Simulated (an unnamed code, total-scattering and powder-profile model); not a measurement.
# The PDF of Fe2RuSe4

Space group C2/m (no. 12), a = 11.7735 Å, b = 3.5464 Å, c = 6.0067 Å, β = 117.78°.

```
site  atom       x  y       z
  2a    Ru       0  0       0
  4i    Se  0.1169  0  0.4642
  4i    Se  0.3566  0  0.0157
  4i    Fe  0.2596  0  0.2918
```

A made-up structure: cell and coordinates come from a PBEsol relaxation of a made-up starting structure.

G(r) = 4πr[ρ(r) − ρ₀] is calculated in real space: each pair gives a Gaussian of variance (Ui + Uj)(1 − δ₂/r² + Qbroad²r²) and weight bi bj/⟨b⟩², damped by exp(−(Qdamp r)²/2) and cut at Qmax. Settings: neutron weights, Uiso Ru 0.0058, Se 0.0067, Fe 0.0063 Å², Qmax 35 Å⁻¹, Qdamp 0.02 Å⁻¹, Qbroad 0.017 Å⁻¹, δ₂ 1 Å², r up to 15.0 Å.

Predict G(r) up to 15 Å.

| maximum (Å) | G (Å⁻²) | heaviest pairs near it |
| --- | --- | --- |
| 2.42 | 5.0 | Se–Fe 2.328 to 2.464 Å, 3 per Se on average; Ru–Se 2.468 to 2.480 Å, 6 per Ru on average |
| 3.50 | 3.1 | Se–Se 3.450 to 3.546 Å, 9 per Se on average; Fe–Fe 3.546 Å, 2 per Fe on average |
| 4.29 | 2.9 | Se–Fe 4.225 to 4.289 Å, 3 per Se on average; Ru–Fe 4.246 to 4.342 Å, 8 per Ru on average; Ru–Se 4.321 Å, 4 per Ru on average |

Weights bi bj/⟨b⟩² an atom pair: Ru–Ru 0.72, Ru–Se 0.82, Ru–Fe 0.97, Se–Se 0.93, Se–Fe 1.10, Fe–Fe 1.31.

Further pairs under 3.3 Å, not among the heaviest above: Ru–Fe 2.724 Å, 2 per Ru; Se–Se 2.977 Å, 0.5 per Se; Se–Se 3.007 Å, 1 per Se; Fe–Fe 3.159 Å, 2 per Fe; Se–Se 3.197 Å, 1 per Se.

Maxima of clear prominence from the shortest distance on, r in Å (G in Å⁻²): 2.42 (5.0), 3.50 (3.1), 4.29 (2.9), 5.63 (1.9), 6.10 (2.4), 6.55 (2.1), 7.07 (-0.6), 7.58 (0.7), 8.32 (1.4), 9.02 (0.4), 9.38 (1.3), 10.82 (5.0), 11.44 (-0.7), 11.94 (0.9), 12.59 (2.3), 13.87 (1.9), 14.24 (0.8), 14.67 (1.5).

r in Å, G in Å⁻²: 0.90 -0.7, 1.05 -0.8, 1.20 -1.0, 1.35 -1.1, 1.50 -1.2, 1.65 -1.3, 1.80 -1.4, 1.95 -1.5, 2.10 -1.4, 2.25 1.2, 2.40 5.0, 2.55 2.0, 2.70 -1.0, 2.85 -1.5, 3.00 -1.0, 3.15 -0.6, 3.30 -0.6, 3.45 2.6, 3.60 1.4, 3.75 -1.7, 3.90 -1.7, 4.05 -1.2, 4.20 1.8, 4.35 2.6, 4.50 1.2, 4.65 -0.3, 4.80 -1.7, 4.95 -2.4, 5.10 -2.7, 5.25 -1.4, 5.40 -0.3, 5.55 1.4, 5.70 1.6, 5.85 0.2, 6.00 1.4, 6.15 2.1, 6.30 0.4, 6.45 1.4, 6.60 1.8, 6.75 -1.1, 6.90 -1.8, 7.05 -0.7, 7.20 -1.7, 7.35 -2.7, 7.50 -0.1, 7.65 0.3, 7.80 -0.6, 7.95 0.9, 8.10 1.2, 8.25 1.3, 8.40 1.2, 8.55 0.1, 8.70 0.1, 8.85 -0.4, 9.00 0.4, 9.15 -0.3, 9.30 0.8, 9.45 0.9, 9.60 -0.6, 9.75 -1.2, 9.90 -2.4, 10.05 -4.1, 10.20 -2.7, 10.35 0.9, 10.50 2.3, 10.65 3.2, 10.80 5.0, 10.95 2.6, 11.10 -2.1, 11.25 -2.1, 11.40 -0.8, 11.55 -1.3, 11.70 -1.3, 11.85 0.5, 12.00 0.7, 12.15 -0.3, 12.30 -0.5, 12.45 1.0, 12.60 2.3, 12.75 1.7, 12.90 -0.6, 13.05 -2.4, 13.20 -2.2, 13.35 -1.0, 13.50 -0.2, 13.65 0.1, 13.80 1.5, 13.95 1.3, 14.10 0.1, 14.25 0.8, 14.40 0.2, 14.55 0.8, 14.70 1.4, 14.85 0.2, 15.00 -1.0

Run time: 3.1 min on 4 threads of AMD EPYC 9B45 (Zen 5), shared host (unnamed code, cell relaxation, PBEsol, spin-polarised, Fe2RuSe4, 7 atoms, k-mesh 8×8×5, cutoff 420 eV).

[Logs are printed without paths, hosts, clocks, repeated set-up lines and the standing remarks that a program may print on its own settings, such as how far it seeks lower states.]

[A formula made up here can match a known compound.]
